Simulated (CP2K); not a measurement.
# Near-edge X-ray absorption of 2-pyrrolidone by TDDFT, part 2 of 2

Aim: the absorption lines of gas-phase 2-pyrrolidone (N K edge), atom by atom, and how they depend on functional, basis and the core-level correction.

CP2K 2026.2; core excitations of 2-pyrrolidone by linear-response TDDFT with core-valence separation.

So far. Step 4 (GW2X correction, N K edge): Against PBEh(45%) in aug-cc-pVDZ, the leading line moves by +4.86 eV, to 403.01 eV. Step 5 (Another functional, N K edge): Against PBEh(45%) in aug-cc-pVDZ, the leading line moves by +5.47 eV, to 403.62 eV; the strength of N6's goes from 0.0202 to 0.0249.

**6. Another basis, N K edge**

Level of this step: core excitations by linear-response TDDFT with core-valence separation, all-electron GAPW, PBEh(45%) (CP2K).

Changed: basis from aug-cc-pVDZ to 6-311G**.

File run.inp:

```
&GLOBAL
  PROJECT mol
  RUN_TYPE ENERGY
  PRINT_LEVEL LOW
  PREFERRED_DIAG_LIBRARY SCALAPACK
&END GLOBAL
&FORCE_EVAL
  &DFT
    BASIS_SET_FILE_NAME EMSL_BASIS_SETS
    POTENTIAL_FILE_NAME POTENTIAL
    AUTO_BASIS RI_XAS MEDIUM
    CHARGE 0
    &MGRID
      CUTOFF 300
      REL_CUTOFF 50
      NGRIDS 5
    &END MGRID
    &QS
      METHOD GAPW
    &END QS
    &POISSON
      PERIODIC NONE
      PSOLVER WAVELET
    &END POISSON
    &SCF
      SCF_GUESS ATOMIC
      EPS_SCF 1.0E-07
      MAX_SCF 60
    &END SCF
    &XC
      &XC_FUNCTIONAL
        &HYB_GGA_XC_PBEH
          _BETA 0.45
        &END HYB_GGA_XC_PBEH
      &END XC_FUNCTIONAL
      &HF
        FRACTION 0.45
        &MEMORY
          MAX_MEMORY 6000
        &END MEMORY
      &END HF
    &END XC
    &XAS_TDP
      &DONOR_STATES
        DEFINE_EXCITED BY_INDEX
        ATOM_LIST 6
        STATE_TYPES 1s
        N_SEARCH 6
        LOCALIZE
      &END DONOR_STATES
      TAMM_DANCOFF T
      N_EXCITED 30
      GRID N 150 200
      &KERNEL
        RI_REGION 3
        &XC_FUNCTIONAL
          &HYB_GGA_XC_PBEH
            _BETA 0.45
          &END HYB_GGA_XC_PBEH
        &END XC_FUNCTIONAL
        &EXACT_EXCHANGE
          FRACTION 0.45
        &END EXACT_EXCHANGE
      &END KERNEL
    &END XAS_TDP
    &LOCALIZE
    &END LOCALIZE
  &END DFT
  &SUBSYS
    &CELL
      ABC 13 13 13
      PERIODIC NONE
    &END CELL
    &TOPOLOGY
      &CENTER_COORDINATES
      &END CENTER_COORDINATES
    &END TOPOLOGY
    &COORD
      O     2.435278    0.945063   -0.141295
      C     1.278149    0.530984   -0.079074
      C     0.804823   -0.924744   -0.131964
      C    -0.671006   -0.870311    0.293078
      C    -1.112337    0.572825   -0.044086
      N     0.145464    1.307612    0.035139
      H     0.931316   -1.276314   -1.167352
      H     1.436929   -1.553477    0.504460
      H    -0.755778   -1.032315    1.375838
      H    -1.300930   -1.615700   -0.206037
      H    -1.555050    0.636602   -1.052962
      H    -1.848181    0.963208    0.671779
      H     0.211322    2.316566   -0.057522
    &END COORD
    &KIND O
      BASIS_SET 6-311G**
      POTENTIAL ALL
    &END KIND
    &KIND C
      BASIS_SET 6-311G**
      POTENTIAL ALL
    &END KIND
    &KIND N
      BASIS_SET 6-311G**
      POTENTIAL ALL
    &END KIND
    &KIND H
      BASIS_SET 6-311G**
      POTENTIAL ALL
    &END KIND
  &END SUBSYS
&END FORCE_EVAL
```

Run with:

```sh
$ OMP_NUM_THREADS=2 cp2k.psmp -i run.inp -o run.out
```

Numbers of over 12 decimals in the logs are rounded to 6 here.

What it wrote:

```text
 [... SCF ...]
 Total energy:                                              -286.399123
 [...]
  # Start of calculations for donor state of type 1s for atom   6 of kind N
    The following localized MO(s) have been associated with the donor state(s)
    based on the overlap with the components of a minimal STO basis:
                                             Spin   MO index     overlap(sum)
                                                1          2          0.99912
    The next best overlap for spin 1 is 0.00000 for MO with index    1
    Mulliken population analysis retricted to the associated MO(s) yields:
                                                  Spin  MO index     charge
                                                     1         2      1.000
    Calculations done:
    First singlet XAS excitation energy (eV):                397.856338
  !===========================================================================!
  !     End of TDDFPT driven X-rays absorption spectroscopy calculations      !
  !===========================================================================!
 ENERGY| Total FORCE_EVAL ( QS ) energy [hartree]           -286.399123
```

Elapsed: 50 s, on 2 threads of Arm Neoverse V1, shared host; peak memory 1.4 GiB.

Against PBEh(45%) in aug-cc-pVDZ, the leading line moves by -0.29 eV, to 397.86 eV; the strength of N6's goes from 0.0202 to 0.0214. The next line of N6 over the strength cut lies 0.93 eV higher, against 0.59.

```tsv
atom	energy (eV)	states	strength, one atom
N6 (bonded to 2 C and H)	397.86	1	0.0214
	398.79	1	0.0203
	400.26	1	0.0130
	400.69	1	0.0231
```

**7. Full TDDFT, N K edge**

Changed: the Tamm–Dancoff approximation dropped. The orbitals of the earlier run with this functional and basis are copied in, so most of the SCF is skipped.

File run.inp:

```
&GLOBAL
  PROJECT mol
  RUN_TYPE ENERGY
  PRINT_LEVEL LOW
  PREFERRED_DIAG_LIBRARY SCALAPACK
&END GLOBAL
&FORCE_EVAL
  &DFT
    BASIS_SET_FILE_NAME EMSL_BASIS_SETS
    POTENTIAL_FILE_NAME POTENTIAL
    AUTO_BASIS RI_XAS MEDIUM
    CHARGE 0
    &MGRID
      CUTOFF 300
      REL_CUTOFF 50
      NGRIDS 5
    &END MGRID
    &QS
      METHOD GAPW
    &END QS
    &POISSON
      PERIODIC NONE
      PSOLVER WAVELET
    &END POISSON
    &SCF
      SCF_GUESS RESTART
      EPS_SCF 1.0E-07
      MAX_SCF 60
    &END SCF
    &XC
      &XC_FUNCTIONAL
        &HYB_GGA_XC_PBEH
          _BETA 0.45
        &END HYB_GGA_XC_PBEH
      &END XC_FUNCTIONAL
      &HF
        FRACTION 0.45
        &MEMORY
          MAX_MEMORY 6000
        &END MEMORY
      &END HF
    &END XC
    &XAS_TDP
      &DONOR_STATES
        DEFINE_EXCITED BY_INDEX
        ATOM_LIST 6
        STATE_TYPES 1s
        N_SEARCH 6
        LOCALIZE
      &END DONOR_STATES
      TAMM_DANCOFF F
      N_EXCITED 30
      GRID N 150 200
      &KERNEL
        RI_REGION 3
        &XC_FUNCTIONAL
          &HYB_GGA_XC_PBEH
            _BETA 0.45
          &END HYB_GGA_XC_PBEH
        &END XC_FUNCTIONAL
        &EXACT_EXCHANGE
          FRACTION 0.45
        &END EXACT_EXCHANGE
      &END KERNEL
    &END XAS_TDP
    &LOCALIZE
    &END LOCALIZE
  &END DFT
  &SUBSYS
    &CELL
      ABC 13 13 13
      PERIODIC NONE
    &END CELL
    &TOPOLOGY
      &CENTER_COORDINATES
      &END CENTER_COORDINATES
    &END TOPOLOGY
    &COORD
      O     2.435278    0.945063   -0.141295
      C     1.278149    0.530984   -0.079074
      C     0.804823   -0.924744   -0.131964
      C    -0.671006   -0.870311    0.293078
      C    -1.112337    0.572825   -0.044086
      N     0.145464    1.307612    0.035139
      H     0.931316   -1.276314   -1.167352
      H     1.436929   -1.553477    0.504460
      H    -0.755778   -1.032315    1.375838
      H    -1.300930   -1.615700   -0.206037
      H    -1.555050    0.636602   -1.052962
      H    -1.848181    0.963208    0.671779
      H     0.211322    2.316566   -0.057522
    &END COORD
    &KIND O
      BASIS_SET aug-cc-pVDZ
      POTENTIAL ALL
    &END KIND
    &KIND C
      BASIS_SET aug-cc-pVDZ
      POTENTIAL ALL
    &END KIND
    &KIND N
      BASIS_SET aug-cc-pVDZ
      POTENTIAL ALL
    &END KIND
    &KIND H
      BASIS_SET aug-cc-pVDZ
      POTENTIAL ALL
    &END KIND
  &END SUBSYS
&END FORCE_EVAL
```

What it wrote:

```text
 [... SCF ...]
 Total energy:                                              -286.370583
 [...]
  # Start of calculations for donor state of type 1s for atom   6 of kind N
    The following localized MO(s) have been associated with the donor state(s)
    based on the overlap with the components of a minimal STO basis:
                                             Spin   MO index     overlap(sum)
                                                1          2          0.99327
    The next best overlap for spin 1 is 0.00000 for MO with index    1
    Mulliken population analysis retricted to the associated MO(s) yields:
                                                  Spin  MO index     charge
                                                     1         2      0.993
    Calculations done:
    First singlet XAS excitation energy (eV):                398.147126
  !===========================================================================!
  !     End of TDDFPT driven X-rays absorption spectroscopy calculations      !
  !===========================================================================!
 ENERGY| Total FORCE_EVAL ( QS ) energy [hartree]           -286.370583
```

Run time: 28 s. Hardware: 2 threads; peak memory 2.1 GiB; 49 s of CPU time.

Against PBEh(45%) in aug-cc-pVDZ, the leading lines stay where they were.

**8. The N K edge level by level**

```tsv
level	exact exchange (%)	N6 (eV)
PBEh(45%)	45	398.15
PBEh(60%)	60	403.62
PBEh(45%) + GW2X	45	403.01
```

Leading lines.

**9. What came out**

```json
{"N 1s ionisation energy, PBEh(45%) + GW2X": "N6 406.06 eV", "N K edge, leading lines, PBEh(45%) + GW2X": "N6 403.01 eV"}
```

What this shows: At the N K edge the leading line of N6 moves from 398.1 eV (PBEh(45%)) to 403.6 eV (PBEh(60%)); with GW2X it lies at 403.0 eV (PBEh(45%)). Lines are vertical, at one geometry, with no vibrational structure. GW2X ionisation energies and lines can be off by 1 to 2 eV either way, and a good line position may hide errors that cancel. These values hold no scalar relativity, about 0.2 eV for N 1s. Rydberg lines, and the discretised continuum above threshold, depend on the basis and the box.

[Banner, clock and machine lines of the logs are left out without a mark of their own.]

[Logs are printed without paths, hosts, clocks, repeated set-up lines and the standing remarks that a program may print on its own settings, such as how far it seeks lower states.]

[Hosts, paths, dates, database ids (printed as entryN), source tags and the programs' standing remarks are cut or masked in the printed files.]
